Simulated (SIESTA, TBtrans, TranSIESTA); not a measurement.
# Green-function transport: Al chain with one bond drawn out by 0.3 Å, first of a series, part 4 of 5

How does the conductance change along a series of junctions, the first being Al chain with one bond drawn out by 0.3 Å? The current runs along the third cell vector; the first and last atoms are layers of the leads.

SIESTA 5.4.2, TranSIESTA 5.4.2 and TBtrans 5.4.2; PBE, numerical atomic orbitals (DZP), PseudoDojo norm-conserving files converted to PSML; Green functions with half-infinite leads (the session's first sound run).

So far, conductance (G₀): step 4 (transmission at zero bias, case stretch 0.3 Å) 1.89; step 8 (another cell, case stretch 0.7 Å) 1.41; step 11 (another cell, case stretch 1.2 Å) 0.527.

## (14) T(E) at 0 V, case stretch 1.8 Å

Level of this step: PBE, numerical atomic orbitals (DZP), PseudoDojo norm-conserving files converted to PSML; open system by non-equilibrium Green functions (TBtrans).

Changed here: stretch 1.8 Å. The self-consistent run for this step, of the same form as before, is left out; it ended after 30 cycles with 0.01 electron out of balance.

The input, TBT.fdf:

```
TS.Voltage 0 eV
%block TBT.k
  1 0 0 0.0
  0 1 0 0.0
  0 0 1 0.0
%endblock TBT.k
%block TBT.Contour.line
  from -2.0125 eV to 2.0125 eV
  delta 0.025 eV
  method mid-rule
%endblock TBT.Contour.line
TBT.T.Bulk true
TBT.DOS.Gf true
TBT.T.Eig 3
TBT.Elecs.Eta 0.0001 eV
TBT.DOS.A true
TBT.Current.Orb true
%include DEV.fdf
```

On the command line:

```console
OMP_NUM_THREADS=1 mpirun -n 4 tbtrans TBT.fdf > s3.tbt0.out
```

What it wrote:

```text
[set-up: chosen lines alone; mixer, timer, moment and ruler lines and repeats of a warning are left out throughout]
                           *  WELCOME TO TBtrans  *
reinit: Reading from file TBT.fdf
reinit: System Label: DEV
tbt: Number of transport k-points = 1
tbt: Electronic temperature (reference)             =  300.0000 K
tbt: No applied bias
tbt:           >> Electrodes <<
tbt: >> Left
tbt:   Chemical shift                               =    0.000000 eV
tbt:   Electronic temperature                       =  300.000000 K
[...]
tbt:   Chemical shift                               =    0.000000 eV
tbt:   Electronic temperature                       =  300.000000 K
tbt:   Electrode self-energy imaginary Eta          =  0.1000E-03 eV
ts:              >> TBtrans contour <<
 Left principal cell is perfect!
 Right principal cell is perfect!
Region (4): [A]-device
  [ 5 -- 8 ]
  [ 1 -- 4 ]
  [ 5 -- 7 ]
  [ 9 -- 12 ]
  [ 6 -- 8 ]
Region (3): [TRI] device region
tbt: [memory] sum of electrode and sparse: 606.188 kB
tbt: Estimated file size of DEV.TBT.nc: 1.516 MB
[...]
Currents (ensure entire Fermi function window):
Left -> Right, V [V] / I [A]:  0.00000     V /  0.00000     A
Left -> Right, V [V] / P [W]:  0.00000     V /  0.00000     W
```

It took 1.2 s on 4 MPI ranks of Arm Neoverse V2, shared host; peak memory 0.2 GiB.

The conductance is 0.0357 G0, 0.019 times that of the case stretch 0.3 Å. The largest eigenchannels at the Fermi level pass 0.018 and 0.018. The thermopower is negative, since T(E) rises through the Fermi level.

## (15) The open system under bias, case stretch 1.8 Å, bias 0.5 V

This step: PBE, numerical atomic orbitals (DZP), PseudoDojo norm-conserving files converted to PSML; open system by non-equilibrium Green functions (TranSIESTA 5.4.2).

At this level the bias starts from its own zero-bias density: 0.5 V.

The input, DEV.fdf:

```
SystemLabel DEV
NumberOfAtoms 12
NumberOfSpecies 1
%block ChemicalSpeciesLabel
  1 13 Al
%endblock ChemicalSpeciesLabel
LatticeConstant 1.0 Ang
%block LatticeVectors
  9.000000 0.000000 0.000000
  0.000000 9.000000 0.000000
  0.000000 0.000000 30.600000
%endblock LatticeVectors
AtomicCoordinatesFormat Ang
%block AtomicCoordinatesAndAtomicSpecies
  4.500000 4.500000 1.200000 1
  4.500000 4.500000 3.600000 1
  4.500000 4.500000 6.000000 1
  4.500000 4.500000 8.400000 1
  4.500000 4.500000 10.800000 1
  4.500000 4.500000 13.200000 1
  4.500000 4.500000 17.400000 1
  4.500000 4.500000 19.800000 1
  4.500000 4.500000 22.200000 1
  4.500000 4.500000 24.600000 1
  4.500000 4.500000 27.000000 1
  4.500000 4.500000 29.400000 1
%endblock AtomicCoordinatesAndAtomicSpecies
XC.Functional GGA
XC.Authors PBE
PAO.BasisSize DZP
PAO.EnergyShift 0.01 Ry
PAO.SplitNorm 0.15
Mesh.Cutoff 250 Ry
ElectronicTemperature 300 K
Spin non-polarized
MaxSCFIterations 120
SCF.MustConverge true
SCF.DM.Tolerance 0.002
SCF.H.Tolerance 0.03 eV
TS.SCF.DM.Tolerance 0.0001
TS.SCF.H.Tolerance 3.675e-04 Ry
SCF.Mixer.Method Pulay
SCF.Mixer.Weight 0.1
SCF.Mixer.History 4
WriteMullikenPop 1
%block kgrid.MonkhorstPack
  1 0 0 0.0
  0 1 0 0.0
  0 0 5 0.0
%endblock kgrid.MonkhorstPack
%block TS.Elecs
  Left
  Right
%endblock TS.Elecs
%block TS.Elec.Left
  HS ELEC.TSHS
  DM-init bulk
  chemical-potential Left
  semi-inf-direction -A3
  electrode-position 1
  bulk true
  Eta 0.0001 eV
  Out-of-core true
  tbt.Out-of-core false
%endblock TS.Elec.Left
%block TS.Elec.Right
  HS ELEC.TSHS
  DM-init bulk
  chemical-potential Right
  semi-inf-direction +A3
  electrode-position end -1
  bulk true
  Eta 0.0001 eV
  Out-of-core true
  tbt.Out-of-core false
%endblock TS.Elec.Right
%block TS.ChemPots
  Left
  Right
%endblock TS.ChemPots
%block TS.ChemPot.Left
  mu V/2
  contour.eq
    begin
      C-Left
      T-Left
    end
%endblock TS.ChemPot.Left
%block TS.Contour.C-Left
  part circle
  from -30.0 eV + V/2 to -10 kT + V/2
  points 25
  method g-legendre
%endblock TS.Contour.C-Left
%block TS.Contour.T-Left
  part tail
  from prev to inf
  points 10
  method g-fermi
%endblock TS.Contour.T-Left
%block TS.ChemPot.Right
  mu -V/2
  contour.eq
    begin
      C-Right
      T-Right
    end
%endblock TS.ChemPot.Right
%block TS.Contour.C-Right
  part circle
  from -30.0 eV - V/2 to -10 kT - V/2
  points 25
  method g-legendre
%endblock TS.Contour.C-Right
%block TS.Contour.T-Right
  part tail
  from prev to inf
  points 10
  method g-fermi
%endblock TS.Contour.T-Right
TS.Elecs.Neglect.Principal true
TS.Contours.Eq.Pole 2.5 eV
%block TS.Contours.nEq
  neq
%endblock TS.Contours.nEq
%block TS.Contour.nEq.neq
  part line
  from -|V|/2 - 5 kT to |V|/2 + 5 kT
  delta 0.02 eV
  method mid-rule
%endblock TS.Contour.nEq.neq
SaveElectrostaticPotential true
DM.UseSaveDM true
SolutionMethod transiesta
TS.Voltage 0.5 eV
TS.SCF.dQ.Converge false
TS.Contours.nEq.Eta 0.005 eV
```

On the command line:

```console
OMP_NUM_THREADS=1 mpirun -n 4 siesta DEV.fdf > s3.scf0.5.out
```

What it wrote:

```text
[...]
initatomlists: Number of atoms, orbitals, and projectors:     12   156   216
siesta: k-grid: Number of k-points = 3
ts: Voltage                                         =    0.5000 Volts
Attempting to read DM, EDM from TSDE file... Succeeded...
InitMesh: MESH = 90 x 90 x 300 = 2430000
[...]
iscf     Eharris(eV)        E_KS(eV)     FreeEng(eV)     dDmax    Ef(eV) dHmax(eV)
[...]
ts-scf:   17     -974.191720     -974.184697     -974.184697  0.000427 -3.999284  0.002924
ts-q:    10.665    10.712     1.314    10.712     1.302 -0.649E-02
[...]
ts-q:    10.665    10.712     1.314    10.712     1.302 -0.651E-02
ts-scf:   20     -974.187663     -974.187099     -974.187099  0.000073 -3.999284  0.001034
[...]
SCF Convergence by DM+H criterion
max |DM_out - DM_in|         :     0.0000728269
max |H_out - H_in|      (eV) :     0.0010339546
     Q(TS) - Q(dev)          :    -0.0065089234
SCF cycle converged after 20 iterations
Total charge                  [Q]  :     35.99349
Excess charge                [dQ]  : -6.50892E-03
siesta:         Total =    -728.380877
siesta:         Fermi =      -3.999284
dhscf: Vacuum level (max, mean) =    0.157873   -0.184505 eV
Job completed
```

Wall time 17 s (4 MPI ranks); peak memory 1.1 GiB.

The open region is not held to a fixed charge; it ends 0.0065 electron under neutrality, which is small.

## (16) Transmission and current under bias, case stretch 1.8 Å, bias 0.5 V

This step: PBE, numerical atomic orbitals (DZP), PseudoDojo norm-conserving files converted to PSML; open system by non-equilibrium Green functions (TBtrans 5.4.2).

TBT.fdf: that of step 14 with these lines changed.

```diff
@@ -1,2 +1,2 @@
-TS.Voltage 0 eV
+TS.Voltage 0.5 eV
 %block TBT.k
```

On the command line:

```console
OMP_NUM_THREADS=1 mpirun -n 4 tbtrans TBT.fdf > s3.tbt0.5.out
```

What it wrote:

```text
[set-up: chosen lines alone; mixer, timer, moment and ruler lines and repeats of a warning are left out throughout]
                           *  WELCOME TO TBtrans  *
reinit: Reading from file TBT.fdf
reinit: System Label: DEV
tbt: Number of transport k-points = 1
tbt: Electronic temperature (reference)             =  300.0000 K
tbt: Voltage                                        =    0.5000 Volts
tbt:           >> Electrodes <<
tbt: >> Left
tbt:   Chemical shift                               =    0.250000 eV
tbt:   Electronic temperature                       =  300.000000 K
[...]
tbt:   Chemical shift                               =   -0.250000 eV
tbt:   Electronic temperature                       =  300.000000 K
tbt:   Electrode self-energy imaginary Eta          =  0.1000E-03 eV
ts:              >> TBtrans contour <<
 Left principal cell is perfect!
 Right principal cell is perfect!
Region (4): [A]-device
  [ 5 -- 8 ]
  [ 1 -- 4 ]
  [ 5 -- 7 ]
  [ 9 -- 12 ]
  [ 6 -- 8 ]
Region (3): [TRI] device region
tbt: [memory] sum of electrode and sparse: 606.188 kB
tbt: Estimated file size of DEV.TBT.nc: 1.516 MB
[...]
Currents (ensure entire Fermi function window):
Left -> Right, V [V] / I [A]: 0.500000     V / 0.678423E-06 A
Left -> Right, V [V] / P [W]: 0.500000     V / -.976375E-07 W
```

Run time: 1.2 s. Hardware: 4 MPI ranks; peak memory 0.21 GiB.

The current is 1.36 μA for both spins, so I/V is 0.0350 G0. TBtrans prints one spin, half of that.

## (17) T(E) at 0 V, case stretch 2.5 Å

Changed here: stretch 2.5 Å. The self-consistent run for this step, of the same form as before, is left out; it ended after 28 cycles with 0.0091 electron out of balance.

TBT.fdf: that of step 16 with these lines changed.

```diff
@@ -1,2 +1,2 @@
-TS.Voltage 0.5 eV
+TS.Voltage 0 eV
 %block TBT.k
```

On the command line:

```console
OMP_NUM_THREADS=1 mpirun -n 4 tbtrans TBT.fdf > s4.tbt0.out
```

What it wrote:

```text
[set-up: chosen lines alone; mixer, timer, moment and ruler lines and repeats of a warning are left out throughout]
                           *  WELCOME TO TBtrans  *
reinit: Reading from file TBT.fdf
reinit: System Label: DEV
tbt: Number of transport k-points = 1
tbt: Electronic temperature (reference)             =  300.0000 K
tbt: No applied bias
tbt:           >> Electrodes <<
tbt: >> Left
tbt:   Chemical shift                               =    0.000000 eV
tbt:   Electronic temperature                       =  300.000000 K
[...]
tbt:   Chemical shift                               =    0.000000 eV
tbt:   Electronic temperature                       =  300.000000 K
tbt:   Electrode self-energy imaginary Eta          =  0.1000E-03 eV
ts:              >> TBtrans contour <<
 Left principal cell is perfect!
 Right principal cell is perfect!
Region (4): [A]-device
  [ 5 -- 8 ]
  [ 1 -- 4 ]
  [ 5 -- 7 ]
  [ 9 -- 12 ]
  [ 6 -- 8 ]
Region (3): [TRI] device region
tbt: [memory] sum of electrode and sparse: 606.086 kB
tbt: Estimated file size of DEV.TBT.nc: 1.515 MB
[...]
Currents (ensure entire Fermi function window):
Left -> Right, V [V] / I [A]:  0.00000     V /  0.00000     A
Left -> Right, V [V] / P [W]:  0.00000     V /  0.00000     W
```

The job ended after 1.2 s (4 MPI ranks; peak memory 0.21 GiB).

The conductance is 0.00299 G0, 0.0016 times that of the case stretch 0.3 Å. The largest eigenchannels at the Fermi level pass 0.0015 and 0.0015. The thermopower is negative, since T(E) rises through the Fermi level. The density of states has a one-point peak at -0.53 eV that leaves no mark in T(E): a state that the leads don't reach. Once a bias window covers it, its filling is not fixed by the method.

## (18) The open system under bias, case stretch 2.5 Å, bias 0.5 V

This step: PBE, numerical atomic orbitals (DZP), PseudoDojo norm-conserving files converted to PSML; open system by non-equilibrium Green functions (TranSIESTA 5.4.2).

At this level the bias starts from its own zero-bias density: 0.5 V.

DEV.fdf: that of step 15 with these lines changed.

```diff
@@ -10,3 +10,3 @@
   0.000000 9.000000 0.000000
-  0.000000 0.000000 30.600000
+  0.000000 0.000000 31.300000
 %endblock LatticeVectors
@@ -20,8 +20,8 @@
   4.500000 4.500000 13.200000 1
-  4.500000 4.500000 17.400000 1
-  4.500000 4.500000 19.800000 1
-  4.500000 4.500000 22.200000 1
-  4.500000 4.500000 24.600000 1
-  4.500000 4.500000 27.000000 1
-  4.500000 4.500000 29.400000 1
+  4.500000 4.500000 18.100000 1
+  4.500000 4.500000 20.500000 1
+  4.500000 4.500000 22.900000 1
+  4.500000 4.500000 25.300000 1
+  4.500000 4.500000 27.700000 1
+  4.500000 4.500000 30.100000 1
 %endblock AtomicCoordinatesAndAtomicSpecies
```

On the command line:

```console
OMP_NUM_THREADS=1 mpirun -n 4 siesta DEV.fdf > s4.scf0.5.out
```

What it wrote:

```text
[...]
initatomlists: Number of atoms, orbitals, and projectors:     12   156   216
siesta: k-grid: Number of k-points = 3
ts: Voltage                                         =    0.5000 Volts
Attempting to read DM, EDM from TSDE file... Succeeded...
InitMesh: MESH = 90 x 90 x 300 = 2430000
[...]
iscf     Eharris(eV)        E_KS(eV)     FreeEng(eV)     dDmax    Ef(eV) dHmax(eV)
[...]
ts-scf:   21     -974.068400     -974.067666     -974.067666  0.000461 -3.984433  0.004790
ts-q:    10.684    10.712     1.303    10.712     1.294 -0.752E-02
[...]
ts-q:    10.684    10.712     1.303    10.712     1.294 -0.746E-02
ts-scf:   24     -974.070767     -974.067908     -974.067908  0.000080 -3.984433  0.003195
[...]
SCF Convergence by DM+H criterion
max |DM_out - DM_in|         :     0.0000802347
max |H_out - H_in|      (eV) :     0.0031952518
     Q(TS) - Q(dev)          :    -0.0074614393
SCF cycle converged after 24 iterations
Total charge                  [Q]  :     35.99254
Excess charge                [dQ]  : -7.46144E-03
siesta:         Total =    -728.261685
siesta:         Fermi =      -3.984433
dhscf: Vacuum level (max, mean) =    0.157868   -0.172928 eV
Job completed
```

The job ended after 20 s (4 MPI ranks; peak memory 1.1 GiB).

The open region is not held to a fixed charge; it ends 0.0075 electron under neutrality, which is small.

## (19) Transmission and current under bias, case stretch 2.5 Å, bias 0.5 V

This step: PBE, numerical atomic orbitals (DZP), PseudoDojo norm-conserving files converted to PSML; open system by non-equilibrium Green functions (TBtrans 5.4.2).

TBT.fdf: that of step 17 with these lines changed.

```diff
@@ -1,2 +1,2 @@
-TS.Voltage 0 eV
+TS.Voltage 0.5 eV
 %block TBT.k
```

On the command line:

```console
OMP_NUM_THREADS=1 mpirun -n 4 tbtrans TBT.fdf > s4.tbt0.5.out
```

What it wrote:

```text
[set-up: chosen lines alone; mixer, timer, moment and ruler lines and repeats of a warning are left out throughout]
                           *  WELCOME TO TBtrans  *
reinit: Reading from file TBT.fdf
reinit: System Label: DEV
tbt: Number of transport k-points = 1
tbt: Electronic temperature (reference)             =  300.0000 K
tbt: Voltage                                        =    0.5000 Volts
tbt:           >> Electrodes <<
tbt: >> Left
tbt:   Chemical shift                               =    0.250000 eV
tbt:   Electronic temperature                       =  300.000000 K
[...]
tbt:   Chemical shift                               =   -0.250000 eV
tbt:   Electronic temperature                       =  300.000000 K
tbt:   Electrode self-energy imaginary Eta          =  0.1000E-03 eV
ts:              >> TBtrans contour <<
 Left principal cell is perfect!
 Right principal cell is perfect!
Region (4): [A]-device
  [ 5 -- 8 ]
  [ 1 -- 4 ]
  [ 5 -- 7 ]
  [ 9 -- 12 ]
  [ 6 -- 8 ]
Region (3): [TRI] device region
tbt: [memory] sum of electrode and sparse: 606.086 kB
tbt: Estimated file size of DEV.TBT.nc: 1.515 MB
[...]
Currents (ensure entire Fermi function window):
Left -> Right, V [V] / I [A]: 0.500000     V / 0.452523E-07 A
Left -> Right, V [V] / P [W]: 0.500000     V / -.609625E-08 W
```

Elapsed: 1.2 s, on 4 MPI ranks; peak memory 0.21 GiB.

The current is 90.5 nA for both spins, so I/V is 0.00234 G0. TBtrans prints one spin, half of that.

## (20) T(E) at 0 V, box 9 × 9 × 32 Å, case stretch 3.2 Å

Changed here: stretch 3.2 Å. The self-consistent run for this step, of the same form as before, is left out; it ended after 28 cycles with 0.0098 electron out of balance.

TBT.fdf: that of step 19 with these lines changed.

```diff
@@ -1,2 +1,2 @@
-TS.Voltage 0.5 eV
+TS.Voltage 0 eV
 %block TBT.k
```

On the command line:

```console
OMP_NUM_THREADS=1 mpirun -n 4 tbtrans TBT.fdf > s5.tbt0.out
```

What it wrote:

```text
[set-up: chosen lines alone; mixer, timer, moment and ruler lines and repeats of a warning are left out throughout]
                           *  WELCOME TO TBtrans  *
reinit: Reading from file TBT.fdf
reinit: System Label: DEV
tbt: Number of transport k-points = 1
tbt: Electronic temperature (reference)             =  300.0000 K
tbt: No applied bias
tbt:           >> Electrodes <<
tbt: >> Left
tbt:   Chemical shift                               =    0.000000 eV
tbt:   Electronic temperature                       =  300.000000 K
[...]
tbt:   Chemical shift                               =    0.000000 eV
tbt:   Electronic temperature                       =  300.000000 K
tbt:   Electrode self-energy imaginary Eta          =  0.1000E-03 eV
ts:              >> TBtrans contour <<
 Left principal cell is perfect!
 Right principal cell is perfect!
Region (4): [A]-device
  [ 5 -- 8 ]
  [ 1 -- 4 ]
  [ 5 -- 6 ]
  [ 9 -- 12 ]
  [ 7 -- 8 ]
Region (3): [TRI] device region
tbt: [memory] sum of electrode and sparse: 580.648 kB
tbt: Estimated file size of DEV.TBT.nc: 1.327 MB
[...]
Currents (ensure entire Fermi function window):
Left -> Right, V [V] / I [A]:  0.00000     V /  0.00000     A
Left -> Right, V [V] / P [W]:  0.00000     V /  0.00000     W
```

Run time: 1.1 s. Hardware: 4 MPI ranks; peak memory 0.22 GiB.

The conductance is 2.5e-4 G0, 1.3e-4 times that of the case stretch 0.3 Å. The largest eigenchannels at the Fermi level pass 1.3e-4 and 1.3e-4. The thermopower is negative, since T(E) rises through the Fermi level.

## (21) Side by side

The series side by side:

```
         case  conductance (G₀)  thermopower (μV/K)
stretch 0.3 Å             1.886              0.2097
stretch 0.7 Å             1.408              0.8403
stretch 1.2 Å            0.5265              -3.592
stretch 1.8 Å           0.03569              -18.42
stretch 2.5 Å          0.002992              -22.16
stretch 3.2 Å           2.55e-4              -25.34
```

The runs together. Transmission against energy, zero at the Fermi level:

| energy (eV) | stretch 0.3 Å | stretch 0.7 Å | stretch 1.2 Å | stretch 1.8 Å | stretch 2.5 Å | stretch 3.2 Å |
| --- | --- | --- | --- | --- | --- | --- |
| -2.000 | 0.990 | 0.879 | 0.414 | 0.0488 | 0.00662 | 9.6e-4 |
| -1.800 | 0.996 | 0.912 | 0.444 | 0.0494 | 0.00679 | 0.00101 |
| -1.600 | 1.000 | 0.946 | 0.460 | 0.0447 | 0.00615 | 9.3e-4 |
| -1.400 | 0.995 | 0.981 | 0.407 | 0.0273 | 0.00369 | 5.7e-4 |
| -1.300 | 0.941 | 0.999 | 0.201 | 0.00806 | 0.00106 | 1.7e-4 |
| -1.200 | 0 | 0 | 0 | 0 | 0 | 0 |
| -1.000 | 0 | 0 | 0 | 0 | 0 | 0 |
| -0.800 | 0 | 0 | 0 | 0 | 0 | 0 |
| -0.600 | 0 | 0 | 0 | 0 | 0 | 0 |
| -0.400 | 0 | 0 | 0 | 0 | 0 | 0 |
| -0.200 | 1.88 | 1.36 | 0.387 | 0.0162 | 0.00226 | 9.6e-5 |
| 0.000 | 1.89 | 1.41 | 0.530 | 0.0358 | 0.00299 | 2.5e-4 |
| 0.200 | 1.87 | 1.35 | 0.534 | 0.0514 | 0.00480 | 4.4e-4 |
| 0.400 | 1.85 | 1.29 | 0.509 | 0.0628 | 0.00651 | 6.5e-4 |
| 0.600 | 1.84 | 1.25 | 0.489 | 0.0716 | 0.00818 | 8.7e-4 |
| 0.775 | 2.51 | 1.22 | 0.482 | 0.0787 | 0.00967 | 0.00109 |
| 0.800 | 1.83 | 1.22 | 0.481 | 0.0797 | 0.00989 | 0.00112 |
| 1.000 | 2.26 | 1.36 | 0.547 | 0.113 | 0.0185 | 0.00297 |
| 1.200 | 2.52 | 1.55 | 0.656 | 0.162 | 0.0324 | 0.00620 |
| 1.400 | 2.61 | 1.69 | 0.752 | 0.206 | 0.0457 | 0.00948 |
| 1.600 | 2.67 | 1.79 | 0.842 | 0.248 | 0.0592 | 0.0130 |
| 1.800 | 2.71 | 1.88 | 0.930 | 0.290 | 0.0733 | 0.0169 |
| 2.000 | 2.74 | 1.96 | 1.02 | 0.334 | 0.0887 | 0.0213 |

(Part 4 of 5 ends here.)

[Logs are printed without paths, hosts, clocks, repeated set-up lines and the standing remarks that a program may print on its own settings, such as how far it seeks lower states.]

[Hosts, paths, dates, database ids (printed as entryN), source tags and the programs' standing remarks are cut or masked in the printed files.]

[The hand estimate by Mott's formula is printed only where it lies within 25 % of the full integral.]
